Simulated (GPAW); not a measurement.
# Core-hole calculation of the Te K edge in zinc-blende (ZnTe)₁₋ₓ(CdTe)ₓ at x = 1

Aim: the Te K edge in zinc-blende (ZnTe)₁₋ₓ(CdTe)ₓ at x = 1, one member of a composition series.

Method: X-ray absorption from dipole matrix elements to empty bands, plane-wave PAW LDA, in GPAW 26.7.0.

This is a report of a sequence of runs, with most program output left out.

### Step 1. The starting structure

The structure is cubic, space group F-43m (No. 216). The conventional cell has a = 6.481 Å, b = 6.481 Å, c = 6.481 Å, α = 90.00°, β = 90.00°, γ = 90.00°. Nearest to Cd lie 4 Te at 2.81 Å. Nearest to Te lie 4 Cd at 2.81 Å. 16-atom zinc-blende cell, 8 of 8 Zn sites taken by Cd at random, lattice constants typed for the ends and interpolated (Vegard). Farther neighbours and most contacts between anions are not listed.

Coordinates:

```xyz
16
Lattice="0.0000 6.4810 6.4810 6.4810 0.0000 6.4810 6.4810 6.4810 0.0000" Properties=species:S:1:pos:R:3 pbc="T T T"
Cd    0.0000    0.0000    0.0000
Te    1.6202    1.6202    1.6202
Cd    3.2405    3.2405    0.0000
Te    4.8607    4.8607    1.6202
Cd    3.2405    0.0000    3.2405
Te    4.8608    1.6202    4.8607
Cd    6.4810    3.2405    3.2405
Te    8.1013    4.8607    4.8607
Cd    0.0000    3.2405    3.2405
Te    1.6202    4.8608    4.8608
Cd    3.2405    6.4810    3.2405
Te    4.8607    8.1013    4.8608
Cd    3.2405    3.2405    6.4810
Te    4.8608    4.8608    8.1013
Cd    6.4810    6.4810    6.4810
Te    8.1013    8.1013    8.1013
```

### Step 2. Ground state of the crystal

A plain self-consistent run shows whether there is a gap, which decides the set-up of the core-hole run.

scf.py reads:

```python
import numpy as np
from ase import Atoms
from ase.parallel import parprint, paropen
from gpaw import GPAW, PW, FermiDirac, Mixer, MixerDif, setup_paths
from gpaw.test import gen
setup_paths.insert(0, '.')
gen('Te', name='nch1s', xcname='LDA', corehole=(1, 0, 0), write_xml=True)
from gpaw.mpi import world
world.barrier()

atoms = Atoms('CdTeCdTeCdTeCdTeCdTeCdTeCdTeCdTe',
    cell=[[0, 6.481, 6.481],
     [6.481, 0, 6.481],
     [6.481, 6.481, 0]],
    scaled_positions=[[0, 0, 0],
     [0.125, 0.125, 0.125],
     [0, 0, 0.5],
     [0.125, 0.125, 0.625],
     [0, 0.5, 0],
     [0.125, 0.625, 0.125],
     [0, 0.5, 0.5],
     [0.125, 0.625, 0.625],
     [0.5, 0, 0],
     [0.625, 0.125, 0.125],
     [0.5, 0, 0.5],
     [0.625, 0.125, 0.625],
     [0.5, 0.5, 0],
     [0.625, 0.625, 0.125],
     [0.5, 0.5, 0.5],
     [0.625, 0.625, 0.625]],
    pbc=True)
atoms.calc = calc = GPAW(legacy_gpaw=True, mode=PW(400, force_complex_dtype=True), xc='LDA', setups={1: 'nch1s'},
    kpts={'size': (4, 4, 4), 'gamma': True}, occupations=FermiDirac(0.05),
    charge=0, mixer=Mixer(0.1, 5, 50), maxiter=150,
    convergence={'density': 0.0001, 'eigenstates': 1e-6}, txt='scf.txt')
energy = atoms.get_potential_energy() + calc.get_reference_energy()
ef = calc.get_fermi_level()
out = dict(energy=energy, fermi=ef, forces=atoms.get_forces().tolist())
parprint(f'all-electron energy {energy:.4f} eV, Fermi level {ef:.4f} eV')
ev = np.array([[calc.get_eigenvalues(k, s) for k in range(len(calc.get_ibz_k_points()))] for s in range(calc.get_number_of_spins())])
out['homo'], out['lumo'], out['counts'] = ev[ev < ef].max(), ev[ev > ef].min(), sorted(set((ev < ef).sum((0, 2)).tolist()))
out['filled'] = (ev[:, 0] < ef).sum(1).tolist()
import json
with paropen('out.json', 'w') as f:
    json.dump(out, f)
```

Launch:

```
OMP_NUM_THREADS=1 mpirun -n 4 gpaw python scf.py
```

The job ended after 1.9 min (4 MPI ranks of Arm Neoverse V2, shared host; peak memory 0.43 GiB).

The mesh shows a gap of 0.51 eV. The excited electron is kept all the same, so that all members of the series, with or without a gap, are treated alike.

### Step 3. Reference energy of the cell

The photon energy needs a difference of total energies, so the cell and mesh of the coming hole run are first run without a hole.

Changes to scf.py since step 2:

```diff
@@ -32,3 +32,3 @@
 atoms.calc = calc = GPAW(legacy_gpaw=True, mode=PW(400, force_complex_dtype=True), xc='LDA', setups={1: 'nch1s'},
-    kpts={'size': (4, 4, 4), 'gamma': True}, occupations=FermiDirac(0.05),
+    kpts={'size': (3, 3, 3), 'gamma': True}, occupations=FermiDirac(0.02),
     charge=0, mixer=Mixer(0.1, 5, 50), maxiter=150,
```

The job ended after 49 s (4 MPI ranks; peak memory 0.32 GiB).

Reference energy: -2693437.307 eV with the cores included.

### Step 4. Spectrum with XCH, Te atom 2

The holes are 9.2 Å apart. In GPAW the data set carries the hole's charge, so charge=0 means a charged cell and charge=-1 a neutral one. The excited electron is kept in the cell, where it fills the lowest empty states and screens the hole. After the field has converged, empty bands are computed with the density fixed and the dipole matrix elements are summed.

The absorber has 4 Cd at 2.81 Å (tetrahedral).

xas.py reads:

```python
import numpy as np
from ase import Atoms
from ase.parallel import parprint, paropen
from gpaw import GPAW, PW, FermiDirac, Mixer, MixerDif, setup_paths
from gpaw.test import gen
setup_paths.insert(0, '.')
gen('Te', name='fch1s', xcname='LDA', corehole=(1, 0, 1), write_xml=True)
from gpaw.mpi import world
world.barrier()

atoms = Atoms('CdTeCdTeCdTeCdTeCdTeCdTeCdTeCdTe',
    cell=[[0, 6.481, 6.481],
     [6.481, 0, 6.481],
     [6.481, 6.481, 0]],
    scaled_positions=[[0, 0, 0],
     [0.125, 0.125, 0.125],
     [0, 0, 0.5],
     [0.125, 0.125, 0.625],
     [0, 0.5, 0],
     [0.125, 0.625, 0.125],
     [0, 0.5, 0.5],
     [0.125, 0.625, 0.625],
     [0.5, 0, 0],
     [0.625, 0.125, 0.125],
     [0.5, 0, 0.5],
     [0.625, 0.125, 0.625],
     [0.5, 0.5, 0],
     [0.625, 0.625, 0.125],
     [0.5, 0.5, 0.5],
     [0.625, 0.625, 0.625]],
    pbc=True)
atoms.calc = calc = GPAW(legacy_gpaw=True, mode=PW(400, force_complex_dtype=True), xc='LDA', setups={1: 'fch1s'},
    kpts={'size': (3, 3, 3), 'gamma': True}, occupations=FermiDirac(0.04),
    charge=-1, mixer=Mixer(0.1, 5, 50), maxiter=150,
    convergence={'density': 0.0001, 'eigenstates': 1e-6}, txt='scf.txt')
energy = atoms.get_potential_energy() + calc.get_reference_energy()
ef = calc.get_fermi_level()
out = dict(energy=energy, fermi=ef, forces=atoms.get_forces().tolist())
parprint(f'all-electron energy {energy:.4f} eV, Fermi level {ef:.4f} eV')
ev = np.array([[calc.get_eigenvalues(k, s) for k in range(len(calc.get_ibz_k_points()))] for s in range(calc.get_number_of_spins())])
out['homo'], out['lumo'], out['counts'] = ev[ev < ef].max(), ev[ev > ef].min(), sorted(set((ev < ef).sum((0, 2)).tolist()))
out['filled'] = (ev[:, 0] < ef).sum(1).tolist()

from ase.units import Ha
from gpaw.xas import dipole_matrix_elements
nb = int(calc.get_number_of_electrons() / 2) + 277
top, nb = nb, nb + 8 + nb // 12
nscf = calc.fixed_density(kpts={'size': (3, 3, 3), 'gamma': True}, nbands=nb,
    convergence={'bands': top, 'eigenstates': 5e-3}, maxiter=60, txt='nscf.txt')
cell = atoms.cell.array
ops = [cell.T @ U.T @ np.linalg.inv(cell.T) for U in nscf.wfs.kd.symmetry.op_scc]
filled = [72]  # bands filled in the ground state, by spin
E = np.arange(-6, 30, 0.1)
fwhm = np.interp(E, [4, 25], [9.89, 9.89])
Y, X, zero, highest = 0, 0, 1e9, 1e9
for spin in range(nscf.get_number_of_spins()):
    wfs = nscf.wfs
    mine = wfs.bd.get_slice()  # this rank's bands
    A = dipole_matrix_elements(wfs.setups[1])
    eps = np.zeros((wfs.kd.nibzkpts, nb))
    d = np.zeros((3, A.shape[1], wfs.kd.nibzkpts, nb), complex)
    for kpt in wfs.kpt_u:
        if kpt.s == spin and 1 in kpt.P_ani:
            eps[kpt.k, mine] = kpt.eps_n * Ha
            d[:, :, kpt.k, mine] = (kpt.weight * wfs.nspins / 2) ** 0.5 * np.inner(A, kpt.P_ani[1])
    world.sum(eps)
    world.sum(d)
    T = np.einsum('amkn,bmkn->abkn', d, d.conj()).real
    T = sum(np.einsum('ai,ijkn,bj->abkn', R, T, R) for R in ops) / len(ops)
    empty = np.ones_like(eps, bool) & (np.arange(nb) >= filled[spin])
    zero, highest = min(zero, eps[empty].min()), min(highest, eps[:, top - 1].min())
    lines = [(eps, T, empty)] if spin == 0 else lines + [(eps, T, empty)]
for eps, T, empty in lines:
    f = np.einsum('aakn->akn', T).reshape(3, -1)
    x = eps.ravel() - zero
    w = np.interp(x, E, fwhm) / 2.35482
    g = np.exp(-0.5 * ((E[:, None] - x) / w) ** 2) / (w * (2 * np.pi) ** 0.5)
    Y = Y + (f * empty.ravel()) @ g.T
    X = X + (f * ~empty.ravel()) @ g.T
out.update(E=E.round(2).tolist(), xas=Y.tolist(), xes=X.tolist(), zero=zero, valid=highest - zero, nk=len(eps), nb=nb)
for i in range(0, len(E), 10):
    parprint(f'{E[i]:7.2f}', *(f'{v:10.3e}' for v in Y[:, i]))
import json
with paropen('out.json', 'w') as f:
    json.dump(out, f)
```

Launch:

```
OMP_NUM_THREADS=1 mpirun -n 4 gpaw python xas.py
```

Wall time 4.8 min (4 MPI ranks); peak memory 0.56 GiB.

The Te K spectrum, Te atom 2, excited-electron core hole (neutral cell) (energy from the bottom of the conduction band, which holds the excited electron; intensity scaled to a mean of 1 over the first 20 eV):

```csv
E (eV),intensity
-2.0,0.34
-1.5,0.39
-1.0,0.45
-0.5,0.51
0.0,0.57
0.5,0.64
1.0,0.70
1.5,0.76
2.0,0.82
2.5,0.88
3.0,0.93
3.5,0.98
4.0,1.02
4.5,1.05
5.0,1.08
5.5,1.10
6.0,1.11
6.5,1.12
7.0,1.12
7.5,1.11
8.0,1.11
8.5,1.10
9.0,1.08
9.5,1.07
10.0,1.06
10.5,1.04
11.0,1.03
11.5,1.02
12.0,1.01
12.5,1.01
13.0,1.00
13.5,1.00
14.0,1.00
14.5,1.00
15.0,1.00
15.5,1.01
16.0,1.01
16.5,1.01
17.0,1.02
17.5,1.02
18.0,1.02
18.5,1.03
19.0,1.03
19.5,1.03
20.0,1.03
20.5,1.03
21.0,1.02
21.5,1.02
22.0,1.02
22.5,1.02
23.0,1.02
23.5,1.02
24.0,1.02
24.5,1.03
25.0,1.03
25.5,1.03
26.0,1.04
26.5,1.04
27.0,1.04
27.5,1.04
28.0,1.04
28.5,1.03
29.0,1.03
29.5,1.02
```

Main maxima below 24 eV (height): 6.8 eV (1.12). A K edge sees empty p states on the absorber.

The energy difference (zero at 31877 eV) isn't read as a photon energy: for so heavy an absorber the terms left out (the hole's spin, the functional's error) amount to tens of eV or more.

### Step 5. Summary of results

- absorber and edge: Te K, atom 2 of the ground-state input (counted from 1)
- surroundings: 4 Cd at 2.81 Å (tetrahedral)
- highest intensity below 24 eV: 6.8 eV above the zero, height 1.12

What this shows: The Te K edge of atom 2, with 4 Cd at 2.81 Å (tetrahedral), has its highest intensity of the first 24 eV at 6.8 eV above the zero, 1.1 times the mean level of the first 20 eV (Gaussian full width 9.89 eV). The script folds with a Gaussian, whereas the core hole's own line is a Lorentzian, so the onset is too steep and the first peak too high. Lifetime broadening is put in by hand, and intensities beyond about 20 eV depend on it and on the partial waves.

[Logs are printed without paths, hosts, clocks, repeated set-up lines and the standing remarks that a program may print on its own settings, such as how far it seeks lower states.]

[Hosts, paths, dates, database ids (printed as entryN), source tags and the programs' standing remarks are cut or masked in the printed files.]

[Lists of maxima count a maximum above −3 eV only where it reaches 4 % of the highest in the window and stands out from its surroundings by 2 % of it (1.5 % where it reaches 55 %); shoulders and weaker maxima are passed over, and of the rest the first, up to two pre-edge ones and the few strongest are named.]
